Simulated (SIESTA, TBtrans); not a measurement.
# Green-function transport: 21 atomic layers of CdS(001), S-terminated, between Au(100) leads (relaxed at zero bias, lead layers held)

Aim: how much does the transmission of 21 atomic layers of CdS(001), S-terminated, between Au(100) leads (relaxed at zero bias, lead layers held) hang on the level of theory, and what does each level cost? The current runs along the third cell vector; the first and last atoms are layers of the leads.

Method: PBE, numerical atomic orbitals (DZP), PseudoDojo norm-conserving files converted to PSML; other levels are named step by step, in the first sound run; inputs show where later runs differ, in SIESTA 5.4.2 and TBtrans 5.4.2.

Most raw output is cut from this account.

**1. The starting structure**

The cell holds 47 atoms: 26 Au, 11 S and 10 Cd. Cell: a = 4.170 Å, b = 4.170 Å, c = 57.635 Å, α = 90.0°, β = 90.0°, γ = 90.0°. Regions: left electrode layer, 8 atoms (8 Au); scattering region, 31 atoms (10 Au, 11 S and 10 Cd); right electrode layer, 8 atoms (8 Au). The structure's axis is c.

**2. Relaxation with the leads held**

The cell was put together by a script, and a conductance hangs on how the channel binds, so the channel relaxes first, in a cell of fixed length. The input lists the atoms that are held; the electrode layers are among them, since they must match the electrode run.

RELAX.fdf reads:

```
SystemLabel RELAX
NumberOfAtoms 47
NumberOfSpecies 3
%block ChemicalSpeciesLabel
  1 79 Au
  2 16 S
  3 48 Cd
%endblock ChemicalSpeciesLabel
LatticeConstant 1.0 Ang
%block LatticeVectors
  4.170000 0.000000 0.000000
  0.000000 4.170000 0.000000
  0.000000 0.000000 57.634690
%endblock LatticeVectors
AtomicCoordinatesFormat Ang
%block AtomicCoordinatesAndAtomicSpecies
  0.000000 0.000000 1.042500 1
  2.085000 2.085000 1.042500 1
  2.085000 0.000000 3.127500 1
  0.000000 2.085000 3.127500 1
  0.000000 0.000000 5.212500 1
  2.085000 2.085000 5.212500 1
  2.085000 0.000000 7.297500 1
  0.000000 2.085000 7.297500 1
  0.000000 0.000000 9.382500 1
  2.085000 2.085000 9.382500 1
  2.085000 0.000000 11.467500 1
  0.000000 2.085000 11.467500 1
  0.000000 0.000000 12.828704 2
  2.085000 0.000000 14.323318 3
  2.085000 2.085000 15.817932 2
  0.000000 2.085000 17.312546 3
  0.000000 0.000000 18.807160 2
  2.085000 0.000000 20.301774 3
  2.085000 2.085000 21.796388 2
  0.000000 2.085000 23.291002 3
  0.000000 0.000000 24.785617 2
  2.085000 0.000000 26.280231 3
  2.085000 2.085000 27.774845 2
  0.000000 2.085000 29.269459 3
  0.000000 0.000000 30.764073 2
  2.085000 0.000000 32.258687 3
  2.085000 2.085000 33.753301 2
  0.000000 2.085000 35.247915 3
  0.000000 0.000000 36.742530 2
  2.085000 0.000000 38.237144 3
  2.085000 2.085000 39.731758 2
  0.000000 2.085000 41.226372 3
  0.000000 0.000000 42.720986 2
  2.085000 0.000000 44.082190 1
  0.000000 2.085000 44.082190 1
  0.000000 0.000000 46.167190 1
  2.085000 2.085000 46.167190 1
  2.085000 0.000000 48.252190 1
  0.000000 2.085000 48.252190 1
  0.000000 0.000000 50.337190 1
  2.085000 2.085000 50.337190 1
  2.085000 0.000000 52.422190 1
  0.000000 2.085000 52.422190 1
  0.000000 0.000000 54.507190 1
  2.085000 2.085000 54.507190 1
  2.085000 0.000000 56.592190 1
  0.000000 2.085000 56.592190 1
%endblock AtomicCoordinatesAndAtomicSpecies
XC.Functional GGA
XC.Authors PBE
PAO.BasisSize DZP
PAO.EnergyShift 0.01 Ry
PAO.SplitNorm 0.15
Mesh.Cutoff 200 Ry
ElectronicTemperature 1200 K
Spin non-polarized
MaxSCFIterations 100
SCF.MustConverge false
SCF.DM.Tolerance 0.001
SCF.H.Tolerance 0.01 eV
SCF.Mixer.Method Pulay
SCF.Mixer.Weight 0.1
SCF.Mixer.History 8
WriteMullikenPop 1
%block kgrid.MonkhorstPack
  3 0 0 0.0
  0 3 0 0.0
  0 0 1 0.0
%endblock kgrid.MonkhorstPack
MD.TypeOfRun Broyden
MD.Steps 14
MD.MaxForceTol 0.1 eV/Ang
MD.MaxDispl 0.15 Ang
Geometry.Must.Converge false
WriteForces true
WriteMDXmol true
%block Geometry.Constraints
  atom [1 -- 8]
  atom [40 -- 47]
%endblock Geometry.Constraints
```

Command:

```sh
$ OMP_NUM_THREADS=1 mpirun -n 4 siesta RELAX.fdf > relax.out
```

The job ended after 13 min (4 MPI ranks of Intel Xeon Platinum 8259CL at 2.50GHz (Skylake/Cascade Lake), shared host; peak memory 1.1 GiB).

Step by step:

| step | energy less that of the first step (eV) |
| --- | --- |
| 1 | 0.0000 |
| 2 | -0.3403 |
| 3 | -1.0014 |
| 4 | -0.9859 |
| 5 | -1.1105 |
| 6 | -1.1381 |
| 7 | -1.1668 |
| 8 | -1.1674 |
| 9 | -1.1824 |
| 10 | -1.1967 |

The atoms that moved most (Å):

| atom | dx | dy | dz | length |
| --- | --- | --- | --- | --- |
| Au35 | 0.000 | 0.000 | 0.273 | 0.273 |
| S13 | 0.000 | 0.000 | 0.253 | 0.253 |
| Au11 | 0.000 | 0.000 | -0.251 | 0.251 |
| S33 | 0.000 | 0.000 | -0.244 | 0.244 |
| Cd14 | 0.000 | 0.000 | 0.202 | 0.202 |
| Cd32 | 0.000 | 0.000 | -0.202 | 0.202 |
| S31 | 0.000 | 0.000 | -0.133 | 0.133 |
| S15 | 0.000 | 0.000 | 0.130 | 0.130 |

Numbers from this step:

| Property | Result |
| --- | --- |
| free energy | -155823.0464 eV |
| Fermi energy | -2.400 eV |
| orbitals | 827 |
| largest force component on a free atom | 0.09053 eV/Å |
| geometry steps | 11 |

The path lists 10 of the run's 11 geometries; the energy of the last one is missing from the table. From the first geometry to the last the energy changes by -1.21 eV.

**3. One principal layer of the lead**

This step: PBE, numerical atomic orbitals (DZP), PseudoDojo norm-conserving files converted to PSML; periodic bulk run (SIESTA 5.4.2).

System of this step: principal layer of the lead. The cell holds 8 atoms: 8 Au. Cell: a = 4.170 Å, b = 4.170 Å, c = 8.340 Å, α = 90.0°, β = 90.0°, γ = 90.0°. The structure's axis is c.

The half-infinite leads enter through self-energies, which come from the Hamiltonian of one bulk principal layer. This run also gives the lead's Fermi level, to which the junction is matched.

ELEC.fdf reads:

```
SystemLabel ELEC
NumberOfAtoms 8
NumberOfSpecies 3
%block ChemicalSpeciesLabel
  1 79 Au
  2 16 S
  3 48 Cd
%endblock ChemicalSpeciesLabel
LatticeConstant 1.0 Ang
%block LatticeVectors
  4.170000 0.000000 0.000000
  0.000000 4.170000 0.000000
  0.000000 0.000000 8.340000
%endblock LatticeVectors
AtomicCoordinatesFormat Ang
%block AtomicCoordinatesAndAtomicSpecies
  0.000000 0.000000 1.042500 1
  2.085000 2.085000 1.042500 1
  2.085000 0.000000 3.127500 1
  0.000000 2.085000 3.127500 1
  0.000000 0.000000 5.212500 1
  2.085000 2.085000 5.212500 1
  2.085000 0.000000 7.297500 1
  0.000000 2.085000 7.297500 1
%endblock AtomicCoordinatesAndAtomicSpecies
XC.Functional GGA
XC.Authors PBE
PAO.BasisSize DZP
PAO.EnergyShift 0.01 Ry
PAO.SplitNorm 0.15
Mesh.Cutoff 300 Ry
ElectronicTemperature 300 K
Spin non-polarized
MaxSCFIterations 200
SCF.MustConverge true
SCF.DM.Tolerance 0.0001
SCF.H.Tolerance 0.001 eV
SCF.Mixer.Method Pulay
SCF.Mixer.Weight 0.05
SCF.Mixer.History 10
WriteMullikenPop 1
%block kgrid.MonkhorstPack
  6 0 0 0.0
  0 6 0 0.0
  0 0 12 0.0
%endblock kgrid.MonkhorstPack
Diag.ParallelOverK true
TS.HS.Save true
TS.DE.Save true
```

Command:

```sh
$ OMP_NUM_THREADS=1 mpirun -n 4 siesta ELEC.fdf > periodic.lead.out
```

Elapsed: 37 s, on 4 MPI ranks; peak memory 0.82 GiB.

This step gave:

* free energy: -32251.8585 eV
* Fermi energy: -1.556 eV
* orbitals: 152
* largest coupling past the next principal layer: 0 eV

SIESTA lists orbital radii in bohr. The longest on the lead's atoms, 6.13 bohr, is 3.24 Å, so two such orbitals overlap up to 6.49 Å; the nearest atoms of layers two apart are 10.63 Å apart. The projectors of the pseudopotentials let the Hamiltonian reach a little farther than the overlap.

A principal layer may touch only the next one. The stored Hamiltonian has no element past the next layer.

**4. The junction at zero bias, case PBE, DZP, periodic**

This step: PBE, numerical atomic orbitals (DZP), PseudoDojo norm-conserving files converted to PSML; periodic run of the junction (SIESTA 5.4.2).

System of this step: 21 atomic layers of CdS(001), S-terminated, between Au(100) leads as built, then relaxed. The cell holds 47 atoms: 26 Au, 11 S and 10 Cd. Cell: a = 4.170 Å, b = 4.170 Å, c = 57.635 Å, α = 90.0°, β = 90.0°, γ = 90.0°. Regions: left electrode layer, 8 atoms (8 Au); scattering region, 31 atoms (10 Au, 11 S and 10 Cd); right electrode layer, 8 atoms (8 Au). The structure's axis is c.

The junction runs as a periodic cell, and its Hamiltonian is saved for the transmission.

DEV.fdf reads:

```
SystemLabel DEV
NumberOfAtoms 47
NumberOfSpecies 3
%block ChemicalSpeciesLabel
  1 79 Au
  2 16 S
  3 48 Cd
%endblock ChemicalSpeciesLabel
LatticeConstant 1.0 Ang
%block LatticeVectors
  4.170000 0.000000 0.000000
  0.000000 4.170000 0.000000
  0.000000 0.000000 57.634690
%endblock LatticeVectors
AtomicCoordinatesFormat Ang
%block AtomicCoordinatesAndAtomicSpecies
  0.000000 0.000000 1.042500 1
  2.085000 2.085000 1.042500 1
  2.085000 0.000000 3.127500 1
  0.000000 2.085000 3.127500 1
  0.000000 0.000000 5.212500 1
  2.085000 2.085000 5.212500 1
  2.085000 0.000000 7.297500 1
  0.000000 2.085000 7.297500 1
  -0.000001 0.000001 9.307558 1
  2.084999 2.084998 9.302373 1
  2.085000 0.000000 11.216365 1
  -0.000002 2.085005 11.427785 1
  0.000000 0.000001 13.081592 2
  2.085000 -0.000004 14.525647 3
  2.084999 2.085000 15.948008 2
  -0.000003 2.085000 17.393189 3
  0.000000 0.000001 18.842245 2
  2.085000 0.000003 20.316882 3
  2.085000 2.085001 21.796437 2
  -0.000001 2.084999 23.292102 3
  0.000001 0.000000 24.785140 2
  2.085002 -0.000002 26.281213 3
  2.085000 2.085000 27.776490 2
  -0.000001 2.085000 29.270715 3
  -0.000000 -0.000000 30.768000 2
  2.085002 -0.000001 32.259541 3
  2.084999 2.084999 33.755280 2
  -0.000004 2.084998 35.232520 3
  0.000000 0.000000 36.706615 2
  2.085001 -0.000001 38.153897 3
  2.085001 2.085000 39.599011 2
  0.000000 2.085000 41.024776 3
  0.000000 0.000001 42.476659 2
  2.084999 0.000002 44.140224 1
  0.000001 2.084999 44.354978 1
  -0.000005 -0.000001 46.284509 1
  2.084999 2.085000 46.288064 1
  2.084998 -0.000002 48.310528 1
  0.000002 2.084999 48.303912 1
  0.000000 0.000000 50.337190 1
  2.085000 2.085000 50.337190 1
  2.085000 0.000000 52.422190 1
  0.000000 2.085000 52.422190 1
  0.000000 0.000000 54.507190 1
  2.085000 2.085000 54.507190 1
  2.085000 0.000000 56.592190 1
  0.000000 2.085000 56.592190 1
%endblock AtomicCoordinatesAndAtomicSpecies
XC.Functional GGA
XC.Authors PBE
PAO.BasisSize DZP
PAO.EnergyShift 0.01 Ry
PAO.SplitNorm 0.15
Mesh.Cutoff 300 Ry
ElectronicTemperature 300 K
Spin non-polarized
MaxSCFIterations 200
SCF.MustConverge true
SCF.DM.Tolerance 0.0001
SCF.H.Tolerance 0.001 eV
SCF.Mixer.Method Pulay
SCF.Mixer.Weight 0.05
SCF.Mixer.History 10
WriteMullikenPop 1
%block kgrid.MonkhorstPack
  6 0 0 0.0
  0 6 0 0.0
  0 0 2 0.0
%endblock kgrid.MonkhorstPack
%block TS.Elecs
  Left
  Right
%endblock TS.Elecs
%block TS.Elec.Left
  HS ELEC.TSHS
  DM-init bulk
  chemical-potential Left
  semi-inf-direction -A3
  electrode-position 1
  bulk true
  Eta 0.0001 eV
  Out-of-core true
  tbt.Out-of-core false
%endblock TS.Elec.Left
%block TS.Elec.Right
  HS ELEC.TSHS
  DM-init bulk
  chemical-potential Right
  semi-inf-direction +A3
  electrode-position end -1
  bulk true
  Eta 0.0001 eV
  Out-of-core true
  tbt.Out-of-core false
%endblock TS.Elec.Right
%block TS.ChemPots
  Left
  Right
%endblock TS.ChemPots
%block TS.ChemPot.Left
  mu V/2
  contour.eq
    begin
      C-Left
      T-Left
    end
%endblock TS.ChemPot.Left
%block TS.Contour.C-Left
  part circle
  from -130.0 eV + V/2 to -10 kT + V/2
  points 40
  method g-legendre
%endblock TS.Contour.C-Left
%block TS.Contour.T-Left
  part tail
  from prev to inf
  points 10
  method g-fermi
%endblock TS.Contour.T-Left
%block TS.ChemPot.Right
  mu -V/2
  contour.eq
    begin
      C-Right
      T-Right
    end
%endblock TS.ChemPot.Right
%block TS.Contour.C-Right
  part circle
  from -130.0 eV - V/2 to -10 kT - V/2
  points 40
  method g-legendre
%endblock TS.Contour.C-Right
%block TS.Contour.T-Right
  part tail
  from prev to inf
  points 10
  method g-fermi
%endblock TS.Contour.T-Right
TS.Elecs.Neglect.Principal true
TS.Contours.Eq.Pole 2.5 eV
%block TS.Contours.nEq
  neq
%endblock TS.Contours.nEq
%block TS.Contour.nEq.neq
  part line
  from -|V|/2 - 5 kT to |V|/2 + 5 kT
  delta 0.02 eV
  method mid-rule
%endblock TS.Contour.nEq.neq
Diag.ParallelOverK true
SaveElectrostaticPotential true
DM.UseSaveDM true
SolutionMethod diagon
TS.HS.Save true
```

Command:

```sh
$ OMP_NUM_THREADS=1 mpirun -n 4 siesta DEV.fdf > periodic.scf0.out
```

The job ended after 19 min (4 MPI ranks; peak memory 1.6 GiB).

Numbers from this step:

```
free energy  : -155824.5416 eV
Fermi energy : -2.415 eV
orbitals     : 827
lead step    : -0.02265 eV
```

This run is periodic; the leads' self-energies come in only at the next step. Counted from each run's Fermi level, the end layer's on-site energies lie 0.023 eV from those of the bulk electrode, a small step on average.

**5. Transmission at zero bias, case PBE, DZP, periodic**

This step: PBE, numerical atomic orbitals (DZP), PseudoDojo norm-conserving files converted to PSML; Hamiltonian of the periodic cell between leads' self-energies (TBtrans 5.4.2).

With the Hamiltonian fixed, the transmission follows on an energy grid along the real axis; no further self-consistency is needed.

TBT.fdf reads:

```
TS.Voltage 0 eV
TBT.HS DEV.TSHS
%block TBT.k
  8 0 0 0.0
  0 8 0 0.0
  0 0 1 0.0
%endblock TBT.k
%block TBT.Contour.line
  from -1.02 eV to 1.02 eV
  delta 0.04 eV
  method mid-rule
%endblock TBT.Contour.line
TBT.T.Bulk true
TBT.DOS.Gf true
TBT.T.Eig 3
TBT.Elecs.Eta 0.0001 eV
%include DEV.fdf
```

Command:

```sh
$ OMP_NUM_THREADS=1 mpirun -n 4 tbtrans TBT.fdf > periodic.tbt0.out
```

The job ended after 3.9 min (4 MPI ranks; peak memory 0.25 GiB).

Numbers from this step:

- transmission at the Fermi level: 3.86e-4
- open channels of the lead: 1.827
- conductance: 4.50e-4 G₀
- conductance per area: 2.01e11 S/m²
- thermopower: -81.88 μV/K

One spin. The transmission by energy, zero at the Fermi level:

energy (eV), log10 transmission and a bar from the least value:
```
   -1.000       -3.3 #########
   -0.920       -3.5 ######
   -0.880       -3.6 #####
   -0.800       -3.8 ###
   -0.720       -4.0 ##
   -0.640       -4.1 #
   -0.600       -4.1 #
   -0.520       -4.1 
   -0.440       -4.1 
   -0.360       -4.1 
   -0.320       -4.1 #
   -0.240       -4.0 #
   -0.160       -3.9 ###
   -0.120       -3.8 ####
   -0.040       -3.6 ######
    0.000       -3.4 #######
    0.040       -3.2 #########
    0.120       -2.8 #############
    0.160       -2.5 ################
    0.240       -1.9 #######################
    0.280       -1.8 #######################
    0.320       -2.0 ######################
    0.360       -2.2 ####################
    0.440       -2.4 ##################
    0.520       -2.4 ##################
    0.600       -2.2 ###################
    0.640       -2.1 ####################
    0.720       -1.7 ########################
    0.800       -1.2 ##############################
    0.880       -1.6 #########################
    0.920       -1.7 #########################
    1.000       -1.6 ##########################
```

At the mean Fermi level; k in fractions of b1, b2. Transmission by k:

| k1 | k2 | weight | t |
| --- | --- | --- | --- |
| -0.375 | 0 | 0.03125 | 1.26e-7 |
| -0.25 | 0 | 0.03125 | 2.32e-7 |
| -0.125 | 0 | 0.03125 | 3.45e-7 |
| 0 | 0 | 0.01562 | 0.0247 |
| 0.5 | 0 | 0.01562 | 1.31e-7 |
| -0.375 | 0.125 | 0.03125 | 6.92e-10 |
| -0.25 | 0.125 | 0.03125 | 1.47e-9 |
| -0.125 | 0.125 | 0.03125 | 1.59e-10 |
| 0 | 0.125 | 0.03125 | 3.46e-7 |
| 0.125 | 0.125 | 0.03125 | 1.59e-10 |
| 0.25 | 0.125 | 0.03125 | 1.47e-9 |
| 0.375 | 0.125 | 0.03125 | 6.92e-10 |
| 0.5 | 0.125 | 0.03125 | 5.16e-10 |
| -0.375 | 0.25 | 0.03125 | 1.79e-13 |
| -0.25 | 0.25 | 0.03125 | 1.73e-12 |
| -0.125 | 0.25 | 0.03125 | 1.41e-9 |
| 0 | 0.25 | 0.03125 | 2.21e-7 |
| 0.125 | 0.25 | 0.03125 | 1.41e-9 |
| 0.25 | 0.25 | 0.03125 | 1.73e-12 |
| 0.375 | 0.25 | 0.03125 | 1.79e-13 |
| 0.5 | 0.25 | 0.03125 | 5.99e-14 |
| -0.375 | 0.375 | 0.03125 | 1.22e-11 |
| -0.25 | 0.375 | 0.03125 | 1.84e-13 |
| -0.125 | 0.375 | 0.03125 | 7.32e-10 |
| 0 | 0.375 | 0.03125 | 1.31e-7 |
| 0.125 | 0.375 | 0.03125 | 7.32e-10 |
| 0.25 | 0.375 | 0.03125 | 1.84e-13 |
| 0.375 | 0.375 | 0.03125 | 1.22e-11 |
| 0.5 | 0.375 | 0.03125 | 1.40e-12 |
| -0.375 | 0.5 | 0.03125 | 1.36e-12 |
| -0.25 | 0.5 | 0.03125 | 5.29e-14 |
| -0.125 | 0.5 | 0.03125 | 4.92e-10 |
| 0 | 0.5 | 0.01562 | 1.23e-7 |
| 0.5 | 0.5 | 0.01562 | 3.71e-19 |

Mulliken DOS an atom, one spin over height of the atomic layer and energy from the Fermi level.

log10 of the mean of each cell in states/eV. Values, 12 rows by 16 columns:
```
-0.9 -1.1 -1.4 -1.9 -2.1 -2.1 -2.2 -2.2 -2.1 -2.1 -2.1 -2.0 -1.7 -1.2 -1.0 -0.9
-0.9 -1.0 -1.4 -1.7 -1.7 -1.6 -1.6 -1.6 -1.5 -1.6 -1.7 -1.8 -1.6 -1.2 -0.9 -0.8
-0.9 -1.0 -1.5 -2.0 -2.3 -2.6 -2.7 -2.7 -2.7 -2.6 -2.4 -2.2 -1.7 -1.2 -0.9 -0.9
-0.9 -1.0 -1.5 -2.1 -2.5 -2.7 -2.8 -2.9 -2.8 -2.8 -2.7 -2.3 -1.8 -1.2 -0.9 -0.9
-0.9 -1.0 -1.5 -2.1 -2.3 -2.4 -2.4 -2.4 -2.3 -2.3 -2.4 -2.2 -1.7 -1.2 -0.9 -0.9
-0.9 -1.0 -1.6 -2.2 -2.6 -3.0 -3.1 -3.1 -3.0 -3.0 -2.8 -2.4 -1.8 -1.2 -0.9 -0.9
-0.9 -1.0 -1.6 -2.2 -2.7 -3.2 -3.5 -3.6 -3.5 -3.4 -3.0 -2.4 -1.8 -1.2 -0.9 -0.8
-0.9 -1.0 -1.6 -2.2 -2.7 -3.3 -3.7 -3.9 -3.7 -3.5 -3.1 -2.4 -1.7 -1.1 -0.9 -0.9
-0.9 -0.9 -1.5 -2.1 -2.7 -3.2 -3.7 -3.9 -3.8 -3.5 -3.0 -2.3 -1.7 -1.1 -0.9 -0.8
-0.8 -0.6 -1.5 -2.0 -2.5 -3.1 -3.6 -3.8 -3.7 -3.3 -2.9 -2.2 -1.6 -0.8 -0.7 -0.9
-0.7 -0.5 -1.3 -1.9 -2.3 -2.8 -3.3 -3.6 -3.4 -3.0 -2.6 -2.0 -1.4 -0.7 -0.6 -0.9
-0.8 -0.6 -1.3 -1.8 -2.1 -2.5 -2.9 -3.1 -3.0 -2.7 -2.4 -1.9 -1.4 -0.8 -0.7 -0.9
```
Columns: height of the atomic layer (Å) from 9.30 to 48.3 (not evenly spaced); rows upwards: energy from the Fermi level (eV) from -1 to 1.

One spin. Table of open channels of the lead by energy, zero at the Fermi level:

energy (eV), open channels of the lead and a bar from the least value:
```
   -1.000       1.58 
   -0.920       1.58 
   -0.880       1.58 
   -0.800       1.70 #######
   -0.720       1.70 #######
   -0.640       1.76 ##########
   -0.600       1.76 ##########
   -0.520       1.76 ##########
   -0.440       1.76 ##########
   -0.360       1.76 ##########
   -0.320       1.70 #######
   -0.240       1.70 #######
   -0.160       1.83 #############
   -0.120       1.83 #############
   -0.040       1.83 #############
    0.000       1.83 #############
    0.040       1.83 #############
    0.120       1.83 #############
    0.160       2.01 #######################
    0.240       2.01 #######################
    0.320       2.01 #######################
    0.360       2.01 #######################
    0.440       2.01 #######################
    0.520       2.01 #######################
    0.600       2.01 #######################
    0.640       1.89 #################
    0.720       2.01 #######################
    0.800       2.14 ##############################
    0.880       2.14 ##############################
    0.920       2.14 ##############################
    1.000       1.89 #################
```

One spin; device region. The density of states, device by energy, zero at the Fermi level; read off at these points:

| energy (eV) | density of states, device (states/eV) |
| --- | --- |
| -1.000 | 2.42 |
| -0.920 | 2.38 |
| -0.880 | 2.81 |
| -0.800 | 2.39 |
| -0.760 | 3.47 |
| -0.720 | 2.97 |
| -0.600 | 2.28 |
| -0.520 | 1.99 |
| -0.440 | 1.85 |
| -0.320 | 1.50 |
| -0.240 | 1.50 |
| -0.200 | 1.83 |
| -0.160 | 1.76 |
| -0.040 | 1.66 |
| 0.000 | 1.64 |
| 0.040 | 1.61 |
| 0.160 | 1.61 |
| 0.240 | 1.70 |
| 0.320 | 1.67 |
| 0.440 | 1.63 |
| 0.520 | 1.63 |
| 0.600 | 1.61 |
| 0.720 | 1.92 |
| 0.800 | 2.30 |
| 0.920 | 1.70 |
| 1.000 | 1.53 |

Table of eigenchannel transmission, channel 1 by energy, zero at the Fermi level:

energy (eV), eigenchannel transmission, channel 1 and a bar:
```
   -1.000     0.0005 
   -0.920     0.0003 
   -0.800     0.0002 
   -0.720     0.0001 
   -0.600     0.0001 
   -0.520     0.0001 
   -0.440     0.0001 
   -0.320     0.0001 
   -0.240     0.0001 
   -0.160     0.0001 
   -0.040     0.0003 
    0.000     0.0004 
    0.040     0.0006 
    0.160     0.0028 #
    0.240     0.0125 #####
    0.320     0.0105 #####
    0.440     0.0043 ##
    0.520     0.0042 ##
    0.600     0.0057 ##
    0.720     0.0180 ########
    0.800     0.0692 ##############################
    0.920     0.0207 #########
    1.000     0.0264 ###########
```

The conductance is 4.5e-4 G0. That is a thermal mean; T at the Fermi level itself gives 3.9e-4 G0. At the Fermi level one eigenchannel carries it, with T = 3.9e-4 (means over the transverse mesh). The thermopower is negative, since T(E) rises through the Fermi level. A single transverse k-point gives 100 % of T at the Fermi level, so the value hangs on the mesh. By hand: With G0 = 2e²/h = 77.48 µS, G = 4.5e-4 × 77.48 µS = 0.0349 µS, a resistance of 28.7 MΩ a cell. Mott's formula S = −(π²k²T/3e) d ln T/dE has the factor 7.33 µV/K × eV at 300 K; T(−0.05 eV) = 2.63e-4 and T(+0.05 eV) = 6.41e-4 give a slope of 8.90 per eV and S ≈ -65.3 µV/K, against -81.9 from the full integral. Per area that is a resistance of 4.99 Ω µm². The largest transmission lies at normal incidence, 0.025.

[end of part 1 of 2]

[Logs are printed without paths, hosts, clocks, repeated set-up lines and the standing remarks that a program may print on its own settings, such as how far it seeks lower states.]

[Hosts, paths, dates, database ids (printed as entryN), source tags and the programs' standing remarks are cut or masked in the printed files.]
